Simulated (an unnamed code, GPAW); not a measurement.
## 1T-CdBr2 monolayer in an electric field

How does 1T-CdBr2 monolayer screen a perpendicular field?

Method: unnamed-code plane waves; layer without images along its normal, relaxation of atoms and in-plane cell, in the first sound run; inputs show where later runs differ, in GPAW 26.7.0 and the unnamed code.

This is a report of a sequence of runs, with most program output left out.

**1. The structure**

The cell holds 3 atoms: 2 Br and 1 Cd. Its edges and angles: a = 4.070 Å, b = 4.070 Å, c = 18.169 Å, α = 90.0°, β = 90.0°, γ = 120.0°. Vacuum lies along c.

As a file:

```cif
data_structure
_symmetry_space_group_name_H-M 'P 1'
_symmetry_Int_Tables_number 1
_cell_length_a 4.0700
_cell_length_b 4.0700
_cell_length_c 18.1690
_cell_angle_alpha 90.000
_cell_angle_beta 90.000
_cell_angle_gamma 120.000
_cell_volume 260.65
loop_
_atom_site_label
_atom_site_type_symbol
_atom_site_fract_x
_atom_site_fract_y
_atom_site_fract_z
_atom_site_occupancy
Br1 Br 0.66667 0.33333 0.44031 1
Cd2 Cd 0.00000 0.00000 0.50000 1
Br3 Br 0.33333 0.66667 0.55969 1
```

**2. Relaxing the atoms**

Forces are removed first; all later runs use this geometry.

The input, input.yaml:

```yaml
crystal:
  lattice:
    - [4.07, 0.0, 0.0]
    - [-2.035, 3.5247233934, 0.0]
    - [0.0, 0.0, 18.1689727222]
  atoms:
    - { symbol: Br, position: [0.6666666667, 0.3333333333, 0.4403110799] }
    - { symbol: Cd, position: [0.0, 0.0, 0.5] }
    - { symbol: Br, position: [0.3333333333, 0.6666666667, 0.5596889201] }
  periodic: [true, true, false]
kpoints:
  mp_grid: { grid: [9, 9, 1] }
hamiltonian:
  xc: pbe
scf:
  occupations: { method: fermi_dirac, width: 0.05 }
relax:
  f_tol: 0.01
  max_steps: 90
  cell: {}
```

Command:

```console
> dft run input.yaml --threads 4 --pin off --max-ram 8192MiB --backend cpu --events-out ev --progress --plain --runs-dir out
```

It took 11 s on 4 threads of Arm Neoverse V1, shared host; peak memory 0.68 GiB.

Relaxation path:

| step | energy less that of the first step (eV) | largest force component (eV/Å) | volume (Å³) |
| --- | --- | --- | --- |
| 1 | 0.0000 | 3.2845 | 403.66 |
| 2 | -1.0376 | 1.5737 | 410.67 |
| 3 | -1.4025 | 0.4229 | 407.25 |
| 4 | -1.4267 | 0.2229 | 403.42 |
| 5 | -1.4369 | 0.0136 | 404.05 |
| 6 | -1.4371 | 0.0000 | 403.41 |
| 7* | -1.4371 | 0.0001 | 403.41 |

Relaxation steps marked * repeat the geometry before them on a plane-wave basis chosen anew for their cell, so energy and pressure can jump there.

Forces are held to the 12 operations that the run works with; a distortion that breaks them can't arise in this run.

| cell as run | before | after | change |
| --- | --- | --- | --- |
| a (Å) | 4.070 | 4.069 | -0.0 % |
| b (Å) | 4.070 | 4.069 | -0.0 % |

The atoms that moved most (Å, along periodic axes as changes of fractional coordinates times the final cell, across vacuum about the mean position):

| atom | dx | dy | dz | length |
| --- | --- | --- | --- | --- |
| Br3 | 0.000 | 0.000 | 0.479 | 0.479 |
| Br1 | 0.000 | 0.000 | -0.479 | 0.479 |

The relaxed structure:

```cif
data_structure
_symmetry_space_group_name_H-M 'P 1'
_symmetry_Int_Tables_number 1
_cell_length_a 4.0688
_cell_length_b 4.0688
_cell_length_c 28.1379
_cell_angle_alpha 90.000
_cell_angle_beta 90.000
_cell_angle_gamma 120.000
_cell_volume 403.41
loop_
_atom_site_label
_atom_site_type_symbol
_atom_site_fract_x
_atom_site_fract_y
_atom_site_fract_z
_atom_site_occupancy
Br1 Br 0.66667 0.33333 0.26728 1
Cd2 Cd 0.00000 0.00000 0.32286 1
Br3 Br 0.33333 0.66667 0.37843 1
```

This step gave:

- free energy: -13823.4673 eV
- gap by band count: 3.234 eV
- symmetry operations: 12

The relaxation lowered the energy of the cell by 1.44 eV.

**3. The slab's potential**

The work function is the vacuum plateau of the electrostatic potential less the Fermi level; a dipole layer lets the two faces have plateaus of their own.

This step: GPAW, PAW setups; slab in vacuum (GPAW 26.7.0).

The cell differs from the one that the last finished run ended in (c 28.138 → 19.127 Å).

The input, run.py:

```python
import json
import numpy as np
from ase import Atoms
from gpaw import GPAW, PW

slab = Atoms(
    ['Br', 'Cd', 'Br'],
    positions=[
        [2.03439, 1.17456, 8.00000],
        [0.00000, 0.00000, 9.56369],
        [0.00000, 2.34911, 11.12738]],
    cell=[[4.06878, -0.0, 0.0], [-2.03439, 3.52367, 0.0], [0.0, 0.0, 19.1274]],
    pbc=[True, True, False])

slab.calc = GPAW(mode=PW(400), xc='PBE', kpts={'size': (9, 9, 1), 'gamma': True},
                 occupations={'name': 'fermi-dirac', 'width': 0.05}, nbands='160%',
                 convergence={'density': 1e-05}, maxiter=200,
                 poissonsolver={'dipolelayer': 'xy'},
                 symmetry={'tolerance': 1e-3}, txt='slab.txt')
result = {}
energy = slab.get_potential_energy()
fermi = slab.calc.get_fermi_level()
v = slab.calc.get_electrostatic_potential().mean((0, 1)) - fermi
n = slab.calc.get_pseudo_density().mean((0, 1))
L = slab.cell[2, 2]
z = np.arange(len(v)) * L / len(v)
low, high = slab.positions[:, 2].min(), slab.positions[:, 2].max()
below, above = np.interp([low - 5.8, high + 5.8], z, v)
slopes = [np.interp(x, z, np.gradient(v, z)) for x in (low - 5.8, high + 5.8)]
eps = np.array([[slab.calc.get_eigenvalues(k, s) for k in range(len(slab.calc.get_ibz_k_points()))]
                for s in range(slab.calc.get_number_of_spins())]) - fermi
top, bottom = eps[eps < 0].max(), eps[eps > 0].min()
dipole = slab.get_dipole_moment()[2]
print(f'energy {energy:.4f} eV, Fermi level {fermi:.4f} eV, dipole {dipole:.5f} e A')
print(f'potential 5.8 A off the faces, from the Fermi level: lower {below:.4f} eV, upper {above:.4f} eV')
print(f'slope of the potential there: lower {slopes[0]:.5f}, upper {slopes[1]:.5f} eV/A')
print(f'nearest levels on the mesh: {top:.4f} and {bottom:.4f} eV')
print('magnetic moment', round(slab.get_magnetic_moment(), 3))
result.update(energy=energy, fermi=fermi, dipole=dipole, below=below, above=above, slopes=slopes, edges=[top, bottom],
              z=z.tolist(), v=v.tolist(), n=n.tolist(), positions=slab.positions.tolist(),
              forces=slab.get_forces(apply_constraint=False).tolist(), moments=slab.get_magnetic_moments().tolist())
json.dump(result, open('result.json', 'w'))
```

Command:

```console
> OMP_NUM_THREADS=1 OPENBLAS_NUM_THREADS=1 python run.py
```

This step gave:

```
dipole along the normal                    : -3.20e-4 e·Å
levels nearest the Fermi level on the mesh : -1.934, 1.290 eV from the Fermi level
upper work function                        : 5.373 eV
lower work function                        : 5.370 eV
upper ionisation energy                    : 7.307 eV
```

Electrostatic potential energy of an electron (without an applied field's), less the Fermi level, planar mean against z:

| z (Å) | electrostatic potential energy of an electron (without an applied field's), less the Fermi level, planar mean (eV) |
| --- | --- |
| 0 | 5.37 |
| 1 | 5.37 |
| 2 | 5.37 |
| 3 | 5.37 |
| 4 | 5.37 |
| 5 | 5.37 |
| 6 | 5.30 |
| 7 | 3.69 |
| 8 | -10.1 |
| 9 | -3.80 |
| 10 | -5.46 |
| 11 | -9.56 |
| 12 | 2.88 |
| 13 | 5.27 |
| 14 | 5.37 |
| 15 | 5.37 |
| 16 | 5.37 |
| 17 | 5.37 |
| 18 | 5.37 |
| 19 | 5.37 |

Pseudo valence density, planar mean against z:

| z (Å) | pseudo valence density, planar mean (e/Å³) |
| --- | --- |
| 4 | 6.9e-6 |
| 5 | 1.7e-4 |
| 6 | 0.00404 |
| 7 | 0.0907 |
| 8 | 0.277 |
| 9 | 0.369 |
| 10 | 0.441 |
| 11 | 0.287 |
| 12 | 0.131 |
| 13 | 0.00595 |
| 14 | 2.5e-4 |
| 15 | 1.1e-5 |

The layer is gapped, so the Fermi level lies somewhere inside the gap, set by smearing and numerics, and these work functions are no property of the material; the band edges below the vacuum level are. The potential is flat to 2.4e-5 eV/Å where it is read, so the vacuum is wide enough. The geometry is the other program's minimum; here the largest force on a free atom is 0.0059 eV/Å.

**4. In a field**

A uniform field along the normal polarises the slab; the atoms stay fixed, so this is the electronic response alone.

Edit run.py of step 3 so:

```diff
@@ -4,2 +4,3 @@
 from gpaw import GPAW, PW
+from gpaw.external import ConstantElectricField
 
@@ -18,2 +19,3 @@
                  poissonsolver={'dipolelayer': 'xy'},
+                 external=ConstantElectricField(-0.2, [0, 0, 1]),
                  symmetry={'tolerance': 1e-3}, txt='slab.txt')
```

Numbers from this step:

| Item | Value |
| --- | --- |
| dipole along the normal | -0.07245 e·Å |
| levels nearest the Fermi level on the mesh | -1.828, 1.388 eV from the Fermi level |
| potential below the slab, the applied field's own ramp left out | 5.016 eV from the Fermi level |
| potential above the slab, the applied field's own ramp left out | 5.931 eV from the Fermi level |

Table of electrostatic potential energy of an electron (without an applied field's), less the Fermi level, planar mean by z:

| z (Å) | electrostatic potential energy of an electron (without an applied field's), less the Fermi level, planar mean (eV) |
| --- | --- |
| 0.0 | 5.47 |
| 0.5 | 5.02 |
| 1.0 | 5.02 |
| 1.5 | 5.02 |
| 2.0 | 5.02 |
| 2.5 | 5.02 |
| 3.0 | 5.02 |
| 3.5 | 5.02 |
| 4.0 | 5.02 |
| 4.5 | 5.02 |
| 5.0 | 5.01 |
| 5.5 | 5.00 |
| 6.0 | 4.95 |
| 6.5 | 4.69 |
| 7.0 | 3.39 |
| 7.5 | -2.29 |
| 8.0 | -10.2 |
| 8.5 | -4.25 |
| 9.0 | -3.79 |
| 9.5 | -10.0 |
| 10.0 | -5.30 |
| 10.5 | -2.67 |
| 11.0 | -9.22 |
| 11.5 | -4.19 |
| 12.0 | 3.37 |
| 12.5 | 5.39 |
| 13.0 | 5.82 |
| 13.5 | 5.91 |
| 14.0 | 5.93 |
| 14.5 | 5.93 |
| 15.0 | 5.93 |
| 15.5 | 5.93 |
| 16.0 | 5.93 |
| 16.5 | 5.93 |
| 17.0 | 5.93 |
| 17.5 | 5.93 |
| 18.0 | 5.93 |
| 18.5 | 5.93 |
| 19.0 | 5.64 |

Force by atom:

| atom | x (eV/Å) | y (eV/Å) | z (eV/Å) | size |
| --- | --- | --- | --- | --- |
| Br1 | 0.0000 | 0.0000 | 0.0494 | 0.0494 |
| Cd2 | 0.0000 | 0.0000 | -0.0894 | 0.0894 |
| Br3 | 0.0000 | 0.0000 | 0.0402 | 0.0402 |

The dipole is now -0.0724 e Å, against -3.2e-4 in the run without a field.

**5. Field on**

Edit run.py of step 4 so:

```diff
@@ -19,3 +19,3 @@
                  poissonsolver={'dipolelayer': 'xy'},
-                 external=ConstantElectricField(-0.2, [0, 0, 1]),
+                 external=ConstantElectricField(-0.1, [0, 0, 1]),
                  symmetry={'tolerance': 1e-3}, txt='slab.txt')
```

Numbers from this step:

| Property | Result |
| --- | --- |
| dipole along the normal | -0.03622 e·Å |
| levels nearest the Fermi level on the mesh | -1.793, 1.428 eV from the Fermi level |
| potential below the slab, the applied field's own ramp left out | 5.282 eV from the Fermi level |
| potential above the slab, the applied field's own ramp left out | 5.740 eV from the Fermi level |

The electrostatic potential energy of an electron (without an applied field's), less the Fermi level, planar mean by z:

| z (Å) | electrostatic potential energy of an electron (without an applied field's), less the Fermi level, planar mean (eV) |
| --- | --- |
| 0.0 | 5.51 |
| 0.5 | 5.28 |
| 1.0 | 5.28 |
| 1.5 | 5.28 |
| 2.0 | 5.28 |
| 2.5 | 5.28 |
| 3.0 | 5.28 |
| 3.5 | 5.28 |
| 4.0 | 5.28 |
| 4.5 | 5.28 |
| 5.0 | 5.28 |
| 5.5 | 5.27 |
| 6.0 | 5.21 |
| 6.5 | 4.95 |
| 7.0 | 3.63 |
| 7.5 | -2.08 |
| 8.0 | -10.0 |
| 8.5 | -4.12 |
| 9.0 | -3.71 |
| 9.5 | -10.00 |
| 10.0 | -5.29 |
| 10.5 | -2.70 |
| 11.0 | -9.30 |
| 11.5 | -4.31 |
| 12.0 | 3.21 |
| 12.5 | 5.21 |
| 13.0 | 5.63 |
| 13.5 | 5.72 |
| 14.0 | 5.73 |
| 14.5 | 5.74 |
| 15.0 | 5.74 |
| 15.5 | 5.74 |
| 16.0 | 5.74 |
| 16.5 | 5.74 |
| 17.0 | 5.74 |
| 17.5 | 5.74 |
| 18.0 | 5.74 |
| 18.5 | 5.74 |
| 19.0 | 5.60 |

The dipole is now -0.0362 e Å, against -3.2e-4 in the run without a field.

**6. In a field**

Edit run.py of step 5 so:

```diff
@@ -19,3 +19,3 @@
                  poissonsolver={'dipolelayer': 'xy'},
-                 external=ConstantElectricField(-0.1, [0, 0, 1]),
+                 external=ConstantElectricField(-0.05, [0, 0, 1]),
                  symmetry={'tolerance': 1e-3}, txt='slab.txt')
```

**7. In a field**

Edit run.py of step 6 so:

```diff
@@ -19,3 +19,3 @@
                  poissonsolver={'dipolelayer': 'xy'},
-                 external=ConstantElectricField(-0.05, [0, 0, 1]),
+                 external=ConstantElectricField(0.05, [0, 0, 1]),
                  symmetry={'tolerance': 1e-3}, txt='slab.txt')
```

Table of electrostatic potential energy of an electron (without an applied field's), less the Fermi level, planar mean by z:

| z (Å) | electrostatic potential energy of an electron (without an applied field's), less the Fermi level, planar mean (eV) |
| --- | --- |
| 0.0 | 5.52 |
| 0.5 | 5.64 |
| 1.0 | 5.64 |
| 1.5 | 5.64 |
| 2.0 | 5.64 |
| 2.5 | 5.64 |
| 3.0 | 5.64 |
| 3.5 | 5.64 |
| 4.0 | 5.64 |
| 4.5 | 5.64 |
| 5.0 | 5.64 |
| 5.5 | 5.62 |
| 6.0 | 5.57 |
| 6.5 | 5.29 |
| 7.0 | 3.95 |
| 7.5 | -1.80 |
| 8.0 | -9.83 |
| 8.5 | -3.98 |
| 9.0 | -3.63 |
| 9.5 | -9.98 |
| 10.0 | -5.33 |
| 10.5 | -2.81 |
| 11.0 | -9.47 |
| 11.5 | -4.54 |
| 12.0 | 2.93 |
| 12.5 | 4.90 |
| 13.0 | 5.31 |
| 13.5 | 5.39 |
| 14.0 | 5.41 |
| 14.5 | 5.41 |
| 15.0 | 5.41 |
| 15.5 | 5.41 |
| 16.0 | 5.41 |
| 16.5 | 5.41 |
| 17.0 | 5.41 |
| 17.5 | 5.41 |
| 18.0 | 5.41 |
| 18.5 | 5.41 |
| 19.0 | 5.48 |

**8. Field on**

Edit run.py of step 7 so:

```diff
@@ -19,3 +19,3 @@
                  poissonsolver={'dipolelayer': 'xy'},
-                 external=ConstantElectricField(0.05, [0, 0, 1]),
+                 external=ConstantElectricField(0.1, [0, 0, 1]),
                  symmetry={'tolerance': 1e-3}, txt='slab.txt')
```

The dipole is now 0.0362 e Å, against -3.2e-4 in the run without a field.

**9. Field on**

Edit run.py of step 8 so:

```diff
@@ -19,3 +19,3 @@
                  poissonsolver={'dipolelayer': 'xy'},
-                 external=ConstantElectricField(0.1, [0, 0, 1]),
+                 external=ConstantElectricField(0.2, [0, 0, 1]),
                  symmetry={'tolerance': 1e-3}, txt='slab.txt')
```

Table of electrostatic potential energy of an electron (without an applied field's), less the Fermi level, planar mean by z:

| z (Å) | electrostatic potential energy of an electron (without an applied field's), less the Fermi level, planar mean (eV) |
| --- | --- |
| 0 | 5.47 |
| 1 | 5.93 |
| 2 | 5.93 |
| 3 | 5.93 |
| 4 | 5.93 |
| 5 | 5.93 |
| 6 | 5.85 |
| 7 | 4.20 |
| 8 | -9.69 |
| 9 | -3.61 |
| 10 | -5.43 |
| 11 | -9.70 |
| 12 | 2.58 |
| 13 | 4.92 |
| 14 | 5.01 |
| 15 | 5.02 |
| 16 | 5.02 |
| 17 | 5.02 |
| 18 | 5.02 |
| 19 | 5.30 |

The dipole is now 0.0724 e Å, against -3.2e-4 in the run without a field.

**10. In a field**

Edit run.py of step 9 so:

```diff
@@ -19,3 +19,3 @@
                  poissonsolver={'dipolelayer': 'xy'},
-                 external=ConstantElectricField(0.2, [0, 0, 1]),
+                 external=ConstantElectricField(0.3, [0, 0, 1]),
                  symmetry={'tolerance': 1e-3}, txt='slab.txt')
```

The electrostatic potential energy of an electron (without an applied field's), less the Fermi level, planar mean by z:

| z (Å) | electrostatic potential energy of an electron (without an applied field's), less the Fermi level, planar mean (eV) |
| --- | --- |
| 0.0 | 5.43 |
| 0.5 | 6.12 |
| 1.0 | 6.12 |
| 1.5 | 6.12 |
| 2.0 | 6.12 |
| 2.5 | 6.12 |
| 3.0 | 6.12 |
| 3.5 | 6.12 |
| 4.0 | 6.12 |
| 4.5 | 6.12 |
| 5.0 | 6.11 |
| 5.5 | 6.10 |
| 6.0 | 6.04 |
| 6.5 | 5.74 |
| 7.0 | 4.36 |
| 7.5 | -1.47 |
| 8.0 | -9.60 |
| 8.5 | -3.85 |
| 9.0 | -3.61 |
| 9.5 | -10.1 |
| 10.0 | -5.51 |
| 10.5 | -3.09 |
| 11.0 | -9.87 |
| 11.5 | -5.04 |
| 12.0 | 2.34 |
| 12.5 | 4.26 |
| 13.0 | 4.65 |
| 13.5 | 4.73 |
| 14.0 | 4.74 |
| 14.5 | 4.74 |
| 15.0 | 4.74 |
| 15.5 | 4.75 |
| 16.0 | 4.75 |
| 16.5 | 4.75 |
| 17.0 | 4.75 |
| 17.5 | 4.75 |
| 18.0 | 4.75 |
| 18.5 | 4.75 |
| 19.0 | 5.18 |

The dipole is now 0.109 e Å, against -3.2e-4 in the run without a field.

**11. The series**

The members are put on one axis.

This step: induced dipole against applied field (GPAW 26.7.0).

Table of dipole along the normal by field:

| field (V/Å) | dipole along the normal (e·Å) |
| --- | --- |
| -0.200 | -0.0724 |
| -0.100 | -0.0362 |
| -0.050 | -0.0181 |
| 0.000 | -3.2e-4 |
| 0.050 | 0.0181 |
| 0.100 | 0.0362 |
| 0.200 | 0.0724 |
| 0.300 | 0.109 |

**12. Outcome**

| Property | Result |
| --- | --- |
| work function, both faces (Fermi level placed in the gap by the smearing) | 5.37 eV |
| ionisation energy from the upper face (highest filled level on the mesh) | 7.31 eV |
| electron affinity from the upper face (lowest empty Kohn-Sham level on the mesh) | 4.08 eV |
| dipole along the normal | -3.2e-4 e Å |
| induced dipole per field | 0.362 e Å per V/Å |
| out-of-plane polarisability per area, α/(ε0 A) | 4.57 Å |

The field induces 0.362 e Å per V/Å, a polarisable thickness α/(ε0 A) of 4.57 Å beside 3.13 Å between the outermost nuclei. A perfect conductor would give the distance between its two image planes; a dielectric of thickness t gives t(1 - 1/ε). The levels nearest the Fermi level on the mesh lie 3.22 eV apart, so the slab is gapped there: the smearing puts the Fermi level inside the gap, and from either face the ionisation energy is the work function plus 1.9 eV. Both are Kohn-Sham levels on the mesh, and semilocal gaps are too small, so the affinity tends to come out too large and the ionisation energy too small. The induced dipole is linear in the field over this range. The small printed dipole stands for a step of 4.0 meV from the lower to the upper face, and the probes find 2.8 meV; values this small are near the numerical noise of both. The layer's cell and atoms come from the relaxation; spin-orbit coupling and temperature are left out.

[Logs are printed without paths, hosts, clocks, repeated set-up lines and the standing remarks that a program may print on its own settings, such as how far it seeks lower states.]

[Hosts, paths, dates, database ids (printed as entryN), source tags and the programs' standing remarks are cut or masked in the printed files.]
